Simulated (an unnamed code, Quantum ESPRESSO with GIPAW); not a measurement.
# B14MgO22: from melt to NMR spectrum, part 2 of 3

LAMMPS, the unnamed code and Quantum ESPRESSO with GIPAW; PBE.

So far. Step 1 (Electric field gradients): Valence density in the ab plane at fractional z = 0.342, with atoms of B and Mg and O within 0.2 Å of it. It is the smooth field of the valence electrons, not physical close to the nuclei.

## (2) The SCF step for GIPAW

Level of this step: DFT, PBE, plane-wave PAW (pslibrary 1.0.0 recipes), scalar-relativistic, ground state (Quantum ESPRESSO with GIPAW).

The magnetic response is built on the occupied wave functions of its own program, converged tightly since errors pass straight into the currents.

A patched development version of Quantum ESPRESSO. The PAW files were made with ld1.x from the pslibrary 1.0.0 recipes, with GIPAW reconstruction switched on.

scf.in

```
&control
  calculation = 'scf'
  prefix = 'x'
  outdir = './tmp/'
  pseudo_dir = './'
/
&system
  ibrav = 0
  nat = 37
  ntyp = 3
  ecutwfc = 60
  ecutrho = 390
  nbnd = 92
  nosym = .true.
/
&electrons
  conv_thr = 1.0d-09
  mixing_beta = 0.7
  electron_maxstep = 100
/
ATOMIC_SPECIES
  B 10.810 B.pbe-n-kjpaw_psl.1.0.0-gipaw.UPF
  Mg 24.305 Mg.pbe-spnl-kjpaw_psl.1.0.0-gipaw.UPF
  O 15.999 O.pbe-n-kjpaw_psl.1.0.0-gipaw.UPF
CELL_PARAMETERS angstrom
  6.85013775 -0.01191442 -0.18342803
  -0.01191442 7.82387498 0.46290795
  -0.18342803 0.46290795 8.14269580
ATOMIC_POSITIONS crystal
  B 0.67469472 0.73641314 0.91520825
  B 0.72860100 0.29427683 0.30963532
  B 0.04938707 0.32708951 0.69975425
  B 0.17902887 0.82437720 0.71641180
  B 0.41453751 0.11089602 0.26636137
  B 0.41309729 0.80024989 0.31111953
  B 0.06167764 0.78679119 0.42225060
  B 0.70299950 0.25269074 0.72808996
  B 0.03742790 0.67112168 -0.01791577
  B 0.20134643 0.41218759 0.97095394
  B 0.51181159 -0.01472703 0.74165728
  B 0.05944267 0.12506061 0.31869392
  B 0.73401284 0.61811672 0.34450523
  B 0.53047605 0.45002537 0.89884325
  Mg 0.15042069 0.46164023 0.35732573
  O 0.13740102 0.78554787 0.88093615
  O 0.92883958 0.26651305 0.30476125
  O 0.34739959 0.91312867 0.67652089
  O 0.14885132 0.53456948 0.07588874
  O 0.84240201 0.67579774 0.00469880
  O 0.01302013 0.95984261 0.34237334
  O 0.67708131 0.38963210 0.81623865
  O 0.06144789 0.36129299 0.86695390
  O 0.65489126 0.90306630 0.84884958
  O 0.60333593 0.74864433 0.33989300
  O 0.05148762 0.77705164 0.59842321
  O 0.54488313 0.15316959 0.68934816
  O 0.24935095 0.20220160 0.30129314
  O 0.37966513 0.95421667 0.21359835
  O 0.52195193 0.62438907 -0.09357459
  O 0.60297333 0.16324382 0.28750782
  O 0.87904535 0.23053923 0.66399344
  O 0.38929618 0.34757289 0.97382413
  O 0.93004062 0.64577083 0.36478145
  O 0.65879749 0.45502481 0.32506280
  O 0.25737018 0.71237985 0.37703060
  O 0.17449528 0.38160718 0.58978550
K_POINTS automatic
  2 2 2 1 1 1
```

Started as:

```console
mpirun -np 4 pw.x -nk 2 -in scf.in > scf.out
```

What it wrote:

```text
bravais-lattice index     =            0
     lattice parameter (alat)  =      12.9495  a.u.
     unit-cell volume          =    2933.3286 (a.u.)^3
     number of atoms/cell      =           37
     number of atomic types    =            3
     number of electrons       =       184.00
     number of Kohn-Sham states=           92
     kinetic-energy cutoff     =      60.0000  Ry
     charge density cutoff     =     390.0000  Ry
     scf convergence threshold =      1.0E-09
     mixing beta               =       0.7000
     number of iterations used =            8  plain     mixing
     Exchange-correlation= SLA-PW-PBX-PBC
                           (   1   4   3   4   0   0   0)
[...]
B                 3.00    10.81000     B ( 1.00)
     Mg               10.00    24.30500     Mg( 1.00)
     O                 6.00    15.99900     O ( 1.00)

     No symmetry found
[...]
number of k points=     4
[...]
Dense  grid:   381451 G-vectors     FFT dimensions: (  81,  96, 100)

     Smooth grid:   184099 G-vectors     FFT dimensions: (  64,  75,  80)

     Check: negative core charge=   -0.000004

     Initial potential from superposition of free atoms

     starting charge     183.9951, renormalised to     184.0000
     Starting wfcs are  149 randomized atomic wfcs

     Self-consistent Calculation

     iteration #  1     ecut=    60.00 Ry     beta= 0.70
     Davidson diagonalization with overlap
     ethr =  1.00E-02,  avg # of iterations =  2.0

     negative rho (up, down):  2.126E-04 0.000E+00

     total energy              =   -1217.13731830 Ry
     estimated scf accuracy    <       7.48735168 Ry

     iteration #  2     ecut=    60.00 Ry     beta= 0.70
     Davidson diagonalization with overlap
     ethr =  4.07E-03,  avg # of iterations =  5.0

     negative rho (up, down):  5.942E-04 0.000E+00

     total energy              =   -1220.73576166 Ry
     estimated scf accuracy    <       1.87236161 Ry

     iteration #  3     ecut=    60.00 Ry     beta= 0.70
     Davidson diagonalization with overlap
     ethr =  1.02E-03,  avg # of iterations =  6.0

     negative rho (up, down):  2.221E-04 0.000E+00

     total energy              =   -1221.42693346 Ry
     estimated scf accuracy    <       0.77965215 Ry

     iteration #  4     ecut=    60.00 Ry     beta= 0.70
     Davidson diagonalization with overlap
     ethr =  4.24E-04,  avg # of iterations =  2.0

     negative rho (up, down):  8.339E-06 0.000E+00

     total energy              =   -1221.37330709 Ry
     estimated scf accuracy    <       0.31106506 Ry

     iteration #  5     ecut=    60.00 Ry     beta= 0.70
     Davidson diagonalization with overlap
     ethr =  1.69E-04,  avg # of iterations =  8.0

     negative rho (up, down):  2.922E-04 0.000E+00

     total energy              =   -1221.61273469 Ry
     estimated scf accuracy    <       0.24944173 Ry

     iteration #  6     ecut=    60.00 Ry     beta= 0.70
     Davidson diagonalization with overlap
     ethr =  1.36E-04,  avg # of iterations =  2.0

     negative rho (up, down):  1.019E-03 0.000E+00

     total energy              =   -1221.58129566 Ry
     estimated scf accuracy    <       0.07548486 Ry

[...]
total energy              =   -1221.63872980 Ry
[...]
iteration # 38     ecut=    60.00 Ry     beta= 0.70
     Davidson diagonalization with overlap
     ethr =  2.40E-12,  avg # of iterations =  1.0

     negative rho (up, down):  7.167E-04 0.000E+00

     total energy              =   -1221.63872980 Ry
     estimated scf accuracy    <          6.7E-09 Ry

     iteration # 39     ecut=    60.00 Ry     beta= 0.70
     Davidson diagonalization with overlap
     ethr =  2.40E-12,  avg # of iterations =  4.2

     negative rho (up, down):  7.166E-04 0.000E+00

     total energy              =   -1221.63872980 Ry
     estimated scf accuracy    <          1.3E-09 Ry

     iteration # 40     ecut=    60.00 Ry     beta= 0.70
     Davidson diagonalization with overlap
     ethr =  7.07E-13,  avg # of iterations =  6.0

     negative rho (up, down):  7.167E-04 0.000E+00

     End of self-consistent calculation
     [one-electron energies left out]

!    total energy              =   -1221.63872980 Ry
     total all-electron energy =     -4410.891339 Ry
     estimated scf accuracy    <          2.1E-10 Ry

     The total energy is the sum of the following terms:
     one-electron contribution =    -669.03632871 Ry
     hartree contribution      =     418.90596904 Ry
     xc contribution           =    -224.91568468 Ry
     ewald contribution        =    -448.02894132 Ry
     one-center paw contrib.   =    -298.56374412 Ry

     convergence has been achieved in  40 iterations
[...]
JOB DONE.
```

Hardware: 4 MPI ranks of Arm Neoverse V1, shared host.

## (3) GIPAW: job nmr

Linear response to a magnetic field of long wavelength gives the induced current, and from it the shielding tensor of every atom at once.

nmr.in

```
&inputgipaw
  job = 'nmr'
  prefix = 'x'
  tmp_dir = './tmp/'
  restart_mode = 'from_scratch'
  verbosity = 'low'
  q_gipaw = 0.01
  spline_ps = .true.
  conv_threshold = 1.0d-12
  use_nmr_macroscopic_shape = .false.
  pawproj(1) = .true.
  pawproj(2) = .true.
  pawproj(3) = .true.
/
```

Started as:

```console
mpirun -np 4 gipaw.x -in nmr.in > nmr.out
```

What it wrote:

```text
[banner, memory and clock lines left out]
[a note of our patched build left out]

     Parallelizing q-star over 1 images

     IMPORTANT: XC functional enforced from input :
     Exchange-correlation= PBE
                           (   1   4   3   4   0   0   0)
     Any further DFT definition will be discarded
     Please, verify this is what you really want

     Check: negative core charge=   -0.000004

     negative rho (up, down):  7.167E-04 0.000E+00
[...]
alpha_pv=    146.8500 eV

     spline_ps is .false., expect some extrapolation errors

     q-space interpolation up to    72.00 Rydberg

     GIPAW job: nmr
     NMR macroscopic correction: no
[...]
Computing the magnetic susceptibility     isolve=0    ethr=  0.1000E-11
     Starting from scratch
     k-point #    1 of     4      pool #  1
[...]
End of magnetic susceptibility calculation

     f-sum rule (1st term):
          -168.8845         -0.0085          0.0030
            -0.0091       -168.9042         -0.0011
             0.0048         -0.0013       -168.8393

     f-sum rule (2nd term):
            -3.6644          0.0088         -0.0053
             0.0092         -3.6694          0.0014
            -0.0056          0.0016         -3.7350

     f-sum rule (should be  -172.5657):
          -172.5489          0.0003         -0.0023
             0.0001       -172.5735          0.0003
            -0.0008          0.0003       -172.5743

[... susceptibilities left out ...]
     Contributions to the NMR chemical shifts: -------------------------------

     Macroscopic shape contribution in ppm:                    0.00
             0.0000          0.0000          0.0000
             0.0000          0.0000          0.0000
             0.0000          0.0000          0.0000

     Core contribution in ppm:

     Atom  1  B   pos: (  0.648674  0.901442  1.119194)  core sigma:         165.26
     Atom  2  B   pos: (  0.719539  0.355637  0.368304)  core sigma:         165.26
     Atom  3  B   pos: (  0.030070  0.420634  0.852266)  core sigma:         165.26
     Atom  4  B   pos: (  0.158354  0.989306  0.902182)  core sigma:         165.26
     Atom  5  B   pos: (  0.407066  0.143887  0.312902)  core sigma:         165.26
[...]
Atom 14  B   pos: (  0.505443  0.573607  1.084263)  core sigma:         165.26
     Atom 15  Mg  pos: (  0.139999  0.550949  0.451755)  core sigma:         412.82
     Atom 16  O   pos: (  0.112405  0.956160  1.096171)  core sigma:         271.07
     Atom 17  O   pos: (  0.919884  0.323260  0.355277)  core sigma:         271.07
     Atom 18  O   pos: (  0.327578  1.087650  0.856270)  core sigma:         271.07
     Atom 19  O   pos: (  0.145837  0.615206  0.122303)  core sigma:         271.07
     Atom 20  O   pos: (  0.840798  0.770436  0.028686)  core sigma:         271.07
[...]
Atom 37  O   pos: (  0.157982  0.475233  0.721928)  core sigma:         271.07

     Bare contribution in ppm:

     Atom  1  B   pos: (  0.648674  0.901442  1.119194)  bare sigma:         -53.45
[...]
Atom  2  B   pos: (  0.719539  0.355637  0.368304)  bare sigma:         -51.50
[...]
Atom  3  B   pos: (  0.030070  0.420634  0.852266)  bare sigma:         -53.09
[...]
Atom  4  B   pos: (  0.158354  0.989306  0.902182)  bare sigma:         -50.02
[...]
Atom  5  B   pos: (  0.407066  0.143887  0.312902)  bare sigma:         -52.53
[...]
Atom 14  B   pos: (  0.505443  0.573607  1.084263)  bare sigma:         -53.14
[...]
Atom 15  Mg  pos: (  0.139999  0.550949  0.451755)  bare sigma:          97.24
[...]
Atom 16  O   pos: (  0.112405  0.956160  1.096171)  bare sigma:          41.40
[...]
Atom 17  O   pos: (  0.919884  0.323260  0.355277)  bare sigma:          43.13
[...]
Atom 13  B   pos: (  0.723452  0.727723  0.431470)  Total sigma:          77.10
[...]
B      13    anisotropy:     17.75    eta:    0.4366
[...]
Atom 14  B   pos: (  0.505443  0.573607  1.084263)  Total sigma:          73.73
[...]
B      14    anisotropy:    -10.06    eta:    0.4076
[...]
Atom 15  Mg  pos: (  0.139999  0.550949  0.451755)  Total sigma:         570.40
[...]
Mg     15    anisotropy:     37.52    eta:    0.4901
[...]
Atom 16  O   pos: (  0.112405  0.956160  1.096171)  Total sigma:         150.75
[...]
O      16    anisotropy:   -117.81    eta:    0.6320
[...]
Atom 17  O   pos: (  0.919884  0.323260  0.355277)  Total sigma:         158.23
[...]
O      17    anisotropy:   -142.83    eta:    0.5143
[...]
Atom 18  O   pos: (  0.327578  1.087650  0.856270)  Total sigma:         171.21
[...]
O      18    anisotropy:    -88.49    eta:    0.8421
[...]
Atom 19  O   pos: (  0.145837  0.615206  0.122303)  Total sigma:         155.94
[...]
O      19    anisotropy:   -116.84    eta:    0.2831
[...]
Atom 20  O   pos: (  0.840798  0.770436  0.028686)  Total sigma:         145.83
[...]
O      20    anisotropy:   -153.49    eta:    0.7449
[...]
Atom 21  O   pos: (  0.002182  1.118994  0.471320)  Total sigma:         165.14
[...]
O      21    anisotropy:   -139.64    eta:    0.9297
[...]
Atom 22  O   pos: (  0.654311  0.498819  0.978103)  Total sigma:         148.75
[...]
O      22    anisotropy:    132.20    eta:    0.8677
[...]
Atom 23  O   pos: (  0.037591  0.470960  1.052931)  Total sigma:         121.15
[...]
O      23    anisotropy:   -121.76    eta:    0.9407
[...]
Atom 24  O   pos: (  0.630364  1.087268  1.052131)  Total sigma:         157.16
[...]
O      24    anisotropy:    159.07    eta:    0.9427
[...]
Atom 25  O   pos: (  0.592719  0.876667  0.438305)  Total sigma:         157.48
[...]
O      25    anisotropy:   -130.16    eta:    0.6583
[...]
Atom 26  O   pos: (  0.034100  0.927524  0.762197)  Total sigma:         151.83
[...]
O      26    anisotropy:   -111.62    eta:    0.6577
[...]
Atom 27  O   pos: (  0.525969  0.220499  0.814889)  Total sigma:         144.68
[...]
O      27    anisotropy:    -91.10    eta:    0.8871
[...]
Atom 28  O   pos: (  0.240845  0.250781  0.365000)  Total sigma:         139.36
[...]
O      28    anisotropy:   -116.47    eta:    0.8965
[...]
Atom 29  O   pos: (  0.372152  1.103234  0.308108)  Total sigma:         154.63
[...]
O      29    anisotropy:   -160.63    eta:    0.9589
[...]
Atom 30  O   pos: (  0.523183  0.705660 -0.082984)  Total sigma:         139.39
[...]
O      30    anisotropy:     96.01    eta:    0.3670
[...]
Atom 31  O   pos: (  0.594777  0.204755  0.336522)  Total sigma:         160.45
[...]
O      31    anisotropy:   -169.55    eta:    0.8503
[...]
Atom 32  O   pos: (  0.860555  0.306541  0.781042)  Total sigma:         141.59
[...]
O      32    anisotropy:    116.46    eta:    0.8733
[...]
Atom 33  O   pos: (  0.362485  0.461944  1.170218)  Total sigma:         153.41
[...]
O      33    anisotropy:   -147.57    eta:    0.6836
[...]
Atom 34  O   pos: (  0.918819  0.760326  0.452185)  Total sigma:         163.48
[...]
O      34    anisotropy:   -123.81    eta:    0.3077
[...]
Atom 35  O   pos: (  0.649068  0.540332  0.399364)  Total sigma:         160.83
[...]
O      35    anisotropy:   -150.99    eta:    0.8166
[...]
Atom 36  O   pos: (  0.245947  0.838373  0.489245)  Total sigma:         157.65
[...]
O      36    anisotropy:   -121.96    eta:    0.6719
[...]
Atom 37  O   pos: (  0.157982  0.475233  0.721928)  Total sigma:         147.98
[...]
O      37    anisotropy:    176.96    eta:    0.9810
[...]
```

This build of gipaw.x prints that it isn't audited and that its numbers are no references by themselves.

The f-sum rule, a check on cutoff and mesh, is missed by at most 0.017 electrons on its diagonal, or 4.5e-4 an atom.

(Continued in part 3 of 3.)

[Banner, clock, file and message-heading lines were taken out of the pw.x and gipaw.x logs.]

[Logs are printed without paths, hosts, clocks, repeated set-up lines and the standing remarks that a program may print on its own settings, such as how far it seeks lower states.]

[Hosts, paths, dates, database ids (printed as entryN), source tags and the programs' standing remarks are cut or masked in the printed files.]

[Where a shifted k mesh is named, it is that of the shielding runs; field gradients and relaxations by the unnamed code can have run on the unshifted mesh.]

[This study's Quantum ESPRESSO runs used a patched development version (8.0dev).]
